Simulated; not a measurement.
# HfB2/GaN/NbN: conductance against the thickness of the layer, part 3 of 7

Wanted: T(E), the conductance and its decay constant for HfB2/GaN/NbN. The lower electrode is HfB2 AlB2(0001), the upper one NbN rock salt(111); the barrier is GaN zinc blende(111) (whole bilayers). In the first transport cell, after relaxation, the nearest pair of electrode and barrier is Hf–N at 2.09 Å, along the normal, at the lower face and Nb–Ga at 3.04 Å, at a slant, at the upper one. All share a net of side 3.217 Å, which strains the lower electrode by +2.1 %, the upper one by +2.9 % and the barrier by +0.0 %, against typed lattice constants near PBE's. The first steps treat the bulk electrodes alone.

PBE DFT, plane waves, PAW files (the session's first sound run).

So far. Step 4 (Relaxing the interfaces): The largest force component on a free atom ends at 0.014 eV/Å. The work functions of the outer faces are 5.98 and 5.92 eV.

## 5. T(E) of the junction

This step: PBE DFT, plane waves, PAW files; ballistic transmission by layer matching between semi-infinite leads.

System of this step: HfB2/GaN/NbN. The cell holds 43 atoms: 8 Hf, 14 B, 10 N, 3 Ga and 8 Nb. Its edges and angles: a = 3.217 Å, b = 3.217 Å, c = 65.902 Å, α = 90.0°, β = 90.0°, γ = 120.0°. Regions: left electrode, 22 atoms (8 Hf and 14 B); barrier, 6 atoms (3 N and 3 Ga); right electrode, 15 atoms (8 Nb and 7 N). Vacuum lies along c.

The relaxed core is set between ideal electrode layers (this cell holds 6 atomic planes between the electrodes; where that differs from the relaxed slab, whole periods were copied in or cut out without a new relaxation), which the solver continues as semi-infinite leads. A wide energy window on a coarse mesh (12×12) shows where the Fermi level lies against the barrier's bands; the projected density of states shows how far the metals' states reach in.

input.yaml

```yaml
crystal:
  lattice:
    - [3.217, 0.0, 0.0]
    - [-1.6085, 2.786003724, 0.0]
    - [0.0, 0.0, 65.9022445236]
  atoms:
    - { symbol: Hf, position: [0.0, 0.0, 0.1062179301] }
    - { symbol: B, position: [0.33333333, 0.66666667, 0.1323588974] }
    - { symbol: B, position: [0.66666667, 0.33333333, 0.1323588974] }
    - { symbol: Hf, position: [0.0, 0.0, 0.1584998647] }
    - { symbol: B, position: [0.33333333, 0.66666667, 0.1846408321] }
    - { symbol: B, position: [0.66666667, 0.33333333, 0.1846408321] }
    - { symbol: Hf, position: [0.0, 0.0, 0.2107817994] }
    - { symbol: B, position: [0.33333333, 0.66666667, 0.2369227667] }
    - { symbol: B, position: [0.66666667, 0.33333333, 0.2369227667] }
    - { symbol: Hf, position: [0.0, 0.0, 0.2630637341] }
    - { symbol: B, position: [0.33333333, 0.66666667, 0.2892047014] }
    - { symbol: B, position: [0.66666667, 0.33333333, 0.2892047014] }
    - { symbol: Hf, position: [0.0, 0.0, 0.3153456687] }
    - { symbol: B, position: [0.33333333, 0.66666667, 0.3414866361] }
    - { symbol: B, position: [0.66666667, 0.33333333, 0.3414866361] }
    - { symbol: Hf, position: [0.0, 0.0, 0.3676276034] }
    - { symbol: B, position: [0.33333333, 0.66666667, 0.3937685707] }
    - { symbol: B, position: [0.66666667, 0.33333333, 0.3937685707] }
    - { symbol: Hf, position: [0.0, 0.0, 0.4199095381] }
    - { symbol: B, position: [0.33333333, 0.66666667, 0.4460505054] }
    - { symbol: B, position: [0.66666667, 0.33333333, 0.4460505054] }
    - { symbol: Hf, position: [0.0, 0.0, 0.4725813812] }
    - { symbol: "N", position: [0.0, 0.0, 0.5043698332] }
    - { symbol: Ga, position: [0.33333333, 0.66666667, 0.5146753768] }
    - { symbol: "N", position: [0.33333333, 0.66666667, 0.5441453407] }
    - { symbol: Ga, position: [0.66666667, 0.33333333, 0.5546135841] }
    - { symbol: "N", position: [0.66666667, 0.33333333, 0.5840695086] }
    - { symbol: Ga, position: [0.0, 0.0, 0.5958520211] }
    - { symbol: Nb, position: [0.33333333, 0.66666667, 0.6324410476] }
    - { symbol: "N", position: [0.66666667, 0.33333333, 0.650007681] }
    - { symbol: Nb, position: [0.0, 0.0, 0.6687595571] }
    - { symbol: "N", position: [0.33333333, 0.66666667, 0.6875114331] }
    - { symbol: Nb, position: [0.66666667, 0.33333333, 0.7062633092] }
    - { symbol: "N", position: [0.0, 0.0, 0.7250151853] }
    - { symbol: Nb, position: [0.33333333, 0.66666667, 0.7437670614] }
    - { symbol: "N", position: [0.66666667, 0.33333333, 0.7625189374] }
    - { symbol: Nb, position: [0.0, 0.0, 0.7812708135] }
    - { symbol: "N", position: [0.33333333, 0.66666667, 0.8000226896] }
    - { symbol: Nb, position: [0.66666667, 0.33333333, 0.8187745656] }
    - { symbol: "N", position: [0.0, 0.0, 0.8375264417] }
    - { symbol: Nb, position: [0.33333333, 0.66666667, 0.8562783178] }
    - { symbol: "N", position: [0.66666667, 0.33333333, 0.8750301939] }
    - { symbol: Nb, position: [0.0, 0.0, 0.8937820699] }
kpoints:
  mp_grid: { grid: [12, 12, 1] }
scf:
  occupations: { method: fermi_dirac, width: 0.1 }
  max_iter: 150
hamiltonian:
  xc: pbe
output:
  transmission:
    kmesh: [12, 12]
    e_range: [-2, 3]
    de: 0.1
    leads: [[9, 12], [35, 37]]
  dos: { projected: true, e_range: [-6, 5], de: 0.05 }
  write_potential: true
  write_density: true
  volumetric_format: npy
  elf: true
```

Started as:

```console
$ dft run input.yaml --threads 4 --pin off --max-ram 10240MiB --backend cpu --events-out ev --progress --plain --runs-dir out
```

Numbers of over 12 decimals in the logs are rounded to 6 here.

Log:

```text
[...]
Crystal: 43 atoms, lattice volume = 590.654 Å³
Basis set: ecut = 420 eV, 11741 PW (Γ)
Bands: 266, of which v1, the nominal top of the filled ones, is band 222 counted from 1 (221 counted from 0)
Symmetry: 6 space group operations
[...]
k-points: 19 of 144 (time reversal used)
[...]
SCF iter   1: F=—  HF=-179594.891792 eV  |F-HF|=—  |Δ(HF+E_count)|=         —  Δρ=6.78e-3  dr2=5.87e1  ethr=1.77e-3  ⟨swp⟩=7.4  Hψ=21555  notcnv=0  defer=60
[...]
SCF iter  11: F=-179594.690826 eV  HF=-179594.690826 eV  |F-HF|=6.11e-8  |Δ(HF+E_count)|=   5.94e-9  Δρ=9.32e-7  dr2=6.34e-8  ethr=2.26e-11  ⟨swp⟩=14.0  Hψ=20811  notcnv=0
SCF 1 converged in 11 iterations: F = -179594.690826 eV  dr2 = 6.34e-8
[...]
transmission: 118 of 1159 steps passed
transmission: 232 of 1159 steps passed
[...]
transmission: 1159 of 1159 steps passed
WARN: The output density's exchange-correlation potential varies sharply where the density is thin. Do not read a vacuum level from v_tot or v_xc, or from such a field of the output density. On a cell that repeats whose density bears no net charge and no dipole along the vacuum's axis use v_es (v_loc + v_h of the components); under efield.dipole_correction with no amplitude use v_es + v_field, which holds any externa [...]
SCF converged after 11 iterations
Free energy (F): -179594.690826 eV
[...]
Internal energy: -179594.227777 eV  (E = F + TS)
E sigma→0 (E₀):  -179594.459301 eV
Entropy (-TS):   -0.463049 eV (-10.769 meV/atom)
Fermi energy:    14.133104 eV
[...]
--- Band table (eV; the first three rows and the last of 19) ---
  k-point 0: bands = [... 218 lower, 13.5566, 13.6213, 13.6300, 14.0097, 14.0795, 14.1558, 14.1558, 14.1736, ... 40 higher]
  k-point 1: bands = [... 218 lower, 13.5985, 13.6794, 13.7192, 13.8254, 14.1171, 14.1889, 14.2519, 14.2603, ... 40 higher]
  k-point 2: bands = [... 218 lower, 13.4704, 13.5007, 13.5241, 13.5946, 13.8781, 13.9520, 14.0322, 14.0332, ... 40 higher]
  k-point 18: bands = [... 218 lower, 13.7373, 14.0521, 14.1598, 14.2616, 14.3212, 14.3212, 14.4712, 14.5273, ... 40 higher]
--- Transmission ---
  basis      : 85 plane waves across, 61 finite elements along
  points     : 19, standing for a mesh of 12 x 12
  energies   : 51 from -2.000000 to 3.000000 eV about the Fermi level, 0.100000 eV apart; the leads are filled to 0.000000 eV, and channels, transmission and decay are at 0.000000 eV
  crystal 0  : Hf1B2, at the sites [9, 12], period 3.4455 Å, over 24.12 Å; its Hamiltonian steps by up to 39.0 meV: too much for a lead, lay more layers or, if its atoms are ordered, name the step of that order
    offset         : up to 0.0000 Å between an atom of the period and one for which it stands
    channels       : 3.541667e-1 a spin
    conductance    : none, the energies end too early or step too widely for 300 K: set another output.transmission.e_range or a lower de, or, where they end at an eighth of basis.ecutwfc, a higher one
    slowest decay  : 0.0869 /Å at (0.2500, 0.1667)
  crystal 1  : Nb1N1, at the sites [35, 37], period 2.4716 Å, over 17.30 Å; its Hamiltonian steps by up to 32.1 meV: too much for a lead, lay more layers or, if its atoms are ordered, name the step of that order
[...]
channels       : 1.847222e0 a spin
[...]
junction   : crystal 0 to crystal 1, 19.22 to 48.91 Å
    transmission   : 1.048476e-3 a spin
[...]
```

Elapsed: 5.4 min, on 4 threads of Arm Neoverse V1, shared host; peak memory 5.2 GiB.

In the SCF lines HF is the Harris–Foulkes energy and dr2 the Hartree energy of the density residual, in eV; the loop may stop once dr2 is under the threshold and the program's other checks hold. Hψ counts applications of the Hamiltonian.

This run has no spin polarisation although its electron count is odd.

This step gave:

- free energy: -179594.6908 eV
- Fermi energy: 14.13 eV
- level to which the leads are filled: 0 eV from the Fermi level
- transmission at the Fermi level (a spin, zone mean): 0.001048
- channels of the lower lead: 0.3542
- channels of the upper lead: 1.847
- potential step in the lower lead: 39 meV
- potential step in the upper lead: 32.1 meV

One spin. The transmission, zone mean by energy, zero at the Fermi level:

energy (eV), transmission, zone mean and a bar:
```
    -2.00      0.022 #####
    -1.80      0.017 ####
    -1.70      0.047 ###########
    -1.60      0.128 ##############################
    -1.50      0.040 #########
    -1.30      0.042 ##########
    -1.10      0.022 #####
    -1.00      0.034 ########
    -0.80      0.004 #
    -0.60      0.004 #
    -0.40      0.001 
    -0.30      0.000 
    -0.10      0.001 
     0.00      0.001 
     0.10      0.001 
     0.20      0.001 
     0.40      0.007 ##
     0.50      0.022 #####
     0.60      0.018 ####
     0.80      0.009 ##
     0.90      0.006 #
     1.10      0.005 #
     1.30      0.008 ##
     1.40      0.009 ##
     1.60      0.008 ##
     1.80      0.010 ##
     2.00      0.019 ####
     2.10      0.006 #
     2.30      0.025 ######
     2.50      0.003 #
     2.70      0.009 ##
     2.80      0.022 #####
     2.90      0.030 #######
     3.00      0.019 ####
```

One spin. The open channels, zone mean by energy, zero at the Fermi level:

```tsv
energy (eV)	lower lead	upper lead
-2.00	0.812	0.951
-1.90	0.812	1.08
-1.70	0.854	1.24
-1.60	0.854	1.24
-1.50	0.604	1.28
-1.30	0.646	1.38
-1.20	0.632	1.38
-1.10	0.632	1.5
-0.90	0.632	1.46
-0.80	0.465	1.67
-0.60	0.215	1.79
-0.50	0.174	1.79
-0.40	0.257	1.79
-0.20	0.257	1.92
-0.10	0.340	1.83
0.00	0.354	1.85
0.20	0.354	2.06
0.30	0.521	1.93
0.40	0.521	1.93
0.60	0.688	2.43
0.70	0.771	2.51
0.80	0.812	2.39
1.00	1.03	2.53
1.10	1.03	2.87
1.20	1.12	2.85
1.40	1.41	2.89
1.50	1.62	2.95
1.60	1.66	3.20
1.80	1.69	3.35
1.90	1.73	3.10
2.10	1.77	2.73
2.20	1.83	2.51
2.30	1.83	2.39
2.50	1.83	1.70
2.60	1.83	1.39
2.70	1.94	1.16
2.90	1.93	1.24
3.00	1.99	1.21
```

Transmission over k1 and k2. At 0.0000 eV from the Fermi level.

Ten even steps from '0' (0.00 × 1e-3) to '9' (8.22 × 1e-3):
```
000000009009
600040006000
000000000000
604001004069
000010010000
000000000000
000001001000
696040010040
000000000000
600060004000
090090000000
006060006060
```
Columns: k1 (b1) from -0.5 to 0.417; rows upwards: k2 (b2) from -0.5 to 0.417.

Open channels of the lower lead over k1 and k2. At 0.0000 eV from the Fermi level.

Values, 12 rows by 12 columns:
```
0.00 0.00 0.00 0.00 0.00 0.00 0.00 0.00 1.00 0.00 0.00 1.00
1.00 0.00 0.00 0.00 2.00 0.00 0.00 0.00 1.00 0.00 0.00 0.00
0.00 0.00 0.00 0.00 0.00 0.00 0.00 0.00 0.00 0.00 0.00 0.00
1.00 0.00 2.00 0.00 0.00 2.00 0.00 0.00 2.00 0.00 1.00 1.00
0.00 0.00 0.00 0.00 2.00 1.00 1.00 2.00 0.00 0.00 0.00 0.00
0.00 0.00 0.00 0.00 0.00 1.00 3.00 1.00 0.00 0.00 0.00 0.00
0.00 0.00 0.00 0.00 0.00 2.00 1.00 1.00 2.00 0.00 0.00 0.00
1.00 1.00 1.00 0.00 2.00 0.00 0.00 2.00 0.00 0.00 2.00 0.00
0.00 0.00 0.00 0.00 0.00 0.00 0.00 0.00 0.00 0.00 0.00 0.00
1.00 0.00 0.00 0.00 1.00 0.00 0.00 0.00 2.00 0.00 0.00 0.00
0.00 1.00 0.00 0.00 1.00 0.00 0.00 0.00 0.00 0.00 0.00 0.00
0.00 0.00 1.00 0.00 1.00 0.00 0.00 0.00 1.00 0.00 1.00 0.00
```
Columns: k1 (b1) from -0.5 to 0.417; rows upwards: k2 (b2) from -0.5 to 0.417.

Open channels of the upper lead over k1 and k2. At 0.0000 eV from the Fermi level.

Values, 12 rows by 12 columns:
```
1.00 1.00 2.00 1.00 1.00 2.00 1.00 1.00 1.00 1.00 1.00 1.00
1.00 2.00 2.00 2.00 2.00 2.00 2.00 2.00 1.00 1.00 3.00 1.00
2.00 1.00 2.00 3.00 3.00 3.00 3.00 2.00 1.00 2.00 1.00 1.00
1.00 1.00 2.00 3.00 3.00 3.00 3.00 3.00 2.00 1.00 1.00 1.00
1.00 2.00 2.00 3.00 3.00 3.00 3.00 3.00 3.00 2.00 2.00 1.00
1.00 1.00 2.00 3.00 3.00 3.00 5.00 3.00 3.00 3.00 2.00 1.00
1.00 1.00 2.00 2.00 3.00 3.00 3.00 3.00 3.00 3.00 2.00 2.00
1.00 1.00 1.00 1.00 2.00 3.00 3.00 3.00 3.00 3.00 2.00 1.00
2.00 1.00 1.00 2.00 1.00 2.00 3.00 3.00 3.00 3.00 2.00 1.00
1.00 1.00 3.00 1.00 1.00 2.00 2.00 2.00 2.00 2.00 2.00 2.00
1.00 1.00 1.00 1.00 1.00 1.00 1.00 2.00 1.00 1.00 2.00 1.00
1.00 1.00 1.00 2.00 1.00 1.00 1.00 1.00 1.00 2.00 1.00 1.00
```
Columns: k1 (b1) from -0.5 to 0.417; rows upwards: k2 (b2) from -0.5 to 0.417.

Projected DOS an atom over height of the atomic layer and energy from the Fermi level. Layers: Hf B2 Hf B2 Hf B2 Hf B2 Hf B2 Hf B2 Hf B2 Hf N Ga N Ga N Ga Nb N Nb N Nb N Nb N Nb N Nb N Nb N Nb; projections on atoms miss part of the total, and the computed bands can run out at the top of the range; a column is the mean of 3 neighbouring layers, the last of those left over.

Ten even steps from '0' (0.02 states/eV) to '9' (1.80 states/eV), each cell a mean:
```
312131022222
313220033534
412120055756
312220064647
312120063638
111120053636
201030042425
300020042324
300000031214
201000021214
101010121213
311120331112
312121210102
212122220101
223234210000
243334200000
233334300000
222224200000
121222112121
122213123232
111212044444
010111179897
```
Columns: height of the atomic layer (Å) from 8.72 to 57.7 (not evenly spaced); rows upwards: energy from the Fermi level (eV) from -6 to 3.2.

Valence density in the ca plane at fractional y = 0.000, with atoms of Hf and N and Ga and Nb within 0.2 Å of it. It is the smooth field of the valence electrons, not physical close to the nuclei.

Values in e/Å³, 5 rows by 16 columns, each cell a mean:
```
10  0  1 13  2  0  6  9  1  2  0  0  0  0  2  7
 1  0  0  1  0  0  1  1  0  0  0  0  0  0  0  0
 0  1  0  0  0  1  0  0  0  0  0  0  0  0  0  0
 2  0  0  2  1  0  1  2  0  1  0  0  0  0  0  1
15  0  1 19  3  0  9 13  2  2  0  0  0  0  3 14
```
Columns run along c (16.0 Å, from fractional 0.37 to 0.61 of the cell), rows up along a (3.2 Å). Atoms in or near the plane, at fractional coordinates: Hf at (0.37, 0.00), Hf at (0.42, 0.00), Hf at (0.47, 0.00), N at (0.50, 0.00), Ga at (0.60, 0.00).

ELF in the ca plane at fractional y = 0.000, with atoms of Hf and N and Ga and Nb within 0.2 Å of it. It is the smooth field of the valence electrons, not physical close to the nuclei.

Ten even steps from '0' (0.02) to '9' (0.84), each cell a mean:
```
12138999412116999638848840000000001210013776
44314775224422577326898620012221012221224642
78742222368852222113453211256421124553223322
99974223699985332211112222477532135775212113
99863112589974222111222212367532125664222212
66522442246631344115776421134321113432224431
23226997213214899528989830001110001221124764
11139999511117999749717950000000001210013786
```
Columns run along c (16.0 Å, from fractional 0.39 to 0.63 of the cell), rows up along a (3.2 Å). Atoms in or near the plane, at fractional coordinates: Hf at (0.42, 0.00), Hf at (0.47, 0.00), N at (0.50, 0.00), Ga at (0.60, 0.00).

Electrostatic potential energy in the ca plane at fractional y = 0.000, with atoms of Hf and N and Ga and Nb within 0.2 Å of it. With pseudopotentials it is smooth inside the atoms' cores, unlike the true potential.

Values in eV, 5 rows by 16 columns, each cell a mean:
```
 -7  -5  16  16  15  15  -3  -4  15  14   9 -36 -20  13  11 -22
 14   9  14  14  11  16  11  10  12   5  11   2   6  10   5  11
 14   6  12  12   7  15  15  15  11  -2  10  12  12   7  -2  11
 11   9  15  15  12  16   7   6  13   9  11  -8   0  11   8   7
-15 -13  16  17  15  15  -5  -5  15  15   9 -42 -26  13  11 -34
```
Columns run along c (16.0 Å, from fractional 0.49 to 0.74 of the cell; values clipped at the 3rd and 97th percentile), rows up along a (3.2 Å). Atoms in or near the plane, at fractional coordinates: N at (0.50, 0.00), Ga at (0.60, 0.00), Nb at (0.67, 0.00), N at (0.73, 0.00).

At the Fermi level the transmission is 0.0010, as a zone mean for one spin on this coarse mesh. At the Fermi level the layers of this cell's barrier hold from 0.031 to 0.15 states an eV and atom. In the worse lead the potential repeats within 39 meV, which the program flags as too much for a lead, so G carries that doubt.

[end of part 3 of 7]

[Logs are printed without paths, hosts, clocks, repeated set-up lines and the standing remarks that a program may print on its own settings, such as how far it seeks lower states.]

[Hosts, paths, dates, database ids (printed as entryN), source tags and the programs' standing remarks are cut or masked in the printed files.]
